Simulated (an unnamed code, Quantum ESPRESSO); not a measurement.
Entries from a set of simulations; values are calculated unless marked as measured.

```
! title: Evanescent states of MgF2, fluorite type, lattice constant set to 4.905 Å
! method: plane-wave DFT, LDA, PseudoDojo norm-conserving pseudopotentials (and 2 further levels or steps)
! program: Quantum ESPRESSO 7.5 and the unnamed code
! settings of one run: cutoff 76 Ry, fixed occupations, nbnd 28, SCF threshold 1.00e-9 Ry, dojo-sr-lda-0.4.1-standard potentials, 8×8×6 k-mesh, mpi ranks 2, pools 2, omp threads 1
! notes: The structure was built from a prototype and need not be the compound’s stable phase. A semilocal gap is too small, often by a third to a half and by more in narrow-gap crystals, so real barriers decay faster.
! gap on the SCF mesh: 6.28 eV
! smallest κ at mid-gap among the four k points, at the zone centre: 0.447 Å⁻¹
! peak of the smallest κ in the stop band at the zone centre: 0.448 Å⁻¹
! peak of the smallest κ in the stop band at (1/4, 0): 0.526 Å⁻¹
! energy of the peak at the zone centre, over the highest filled level: 3.00 eV
! peak at the zone centre by the unnamed code: 0.447 Å⁻¹
CELL_PARAMETERS angstrom
3.46836 0.00000 0.00000
0.00000 3.46836 0.00000
0.00000 0.00000 4.90500
ATOMIC_POSITIONS crystal
Mg 0.00000 0.00000 0.00000
F 0.50000 0.00000 0.25000
F 0.00000 0.50000 0.25000
Mg 0.50000 0.50000 0.50000
F 0.50000 0.00000 0.75000
F 0.00000 0.50000 0.75000
```

```
! title: Complex bands of CsBr, caesium chloride type, lattice constant set to 4.443 Å
! method: plane-wave DFT, LDA, GBRV ultrasoft pseudopotentials (and 2 further levels or steps)
! program: Quantum ESPRESSO 7.5 and the unnamed code
! settings of one run: cutoff 40 Ry, fixed occupations, nbnd 12, SCF threshold 1.00e-9 Ry, gbrv-lda-1.5 potentials, 6×6×6 k-mesh, mpi ranks 2, pools 2, omp threads 1
! notes: The structure was built from a prototype and need not be the compound’s stable phase. A semilocal gap is too small, often by a third to a half and by more in narrow-gap crystals, so real barriers decay faster. Spin-orbit coupling is left out; depending on the atoms that carry the levels of interest, it can split and shift them by tens to hundreds of meV.
! gap on the SCF mesh: 3.74 eV
! smallest κ at mid-gap among the four k points, at the zone centre: 0.293 Å⁻¹
! peak of the smallest κ in the stop band at the zone centre: 0.295 Å⁻¹
! peak of the smallest κ in the stop band at (1/2, 0): 0.508 Å⁻¹
! peak of the smallest κ in the stop band at (1/2, 1/2): 0.356 Å⁻¹
! peak of the smallest κ in the stop band at (1/4, 0): 0.424 Å⁻¹
! energy of the peak at the zone centre, over the highest filled level: 1.68 eV
! peak at the zone centre by the unnamed code: 0.295 Å⁻¹
CELL_PARAMETERS angstrom
4.44300 0.00000 0.00000
0.00000 4.44300 0.00000
0.00000 0.00000 4.44300
ATOMIC_POSITIONS crystal
Cs 0.00000 0.00000 0.00000
Br 0.50000 0.50000 0.50000
```

Measured cost of this study's runs, whether or not they are used above (LDA), on shared hosts:

| program | run | formula | atoms | k-mesh | cutoff | hardware | wall time |
| --- | --- | --- | --- | --- | --- | --- | --- |
| unnamed code | SCF and transmission | CsBr | 2 | 6×6×6 | 420 eV | 2 threads of Intel Xeon Platinum 8375C at 2.90GHz (Ice Lake) | 24 s |
| unnamed code | SCF and transmission | MgF2 | 6 | 8×8×6 | 420 eV | 2 threads of Intel Xeon Platinum 8375C at 2.90GHz (Ice Lake) | 12 s |

Each time is that of one step. Some steps read the files of earlier runs, which need not all be listed here.

[Logs are printed without paths, hosts, clocks, repeated set-up lines and the standing remarks that a program may print on its own settings, such as how far it seeks lower states.]

[Hosts, paths, dates, database ids (printed as entryN), source tags and the programs' standing remarks are cut or masked in the printed files.]

[Maps of the electrostatic potential energy from the unnamed code leave out the sawtooth potential of an applied field or a dipole correction, so their vacuum need not be flat; planar profiles and work functions include it.]
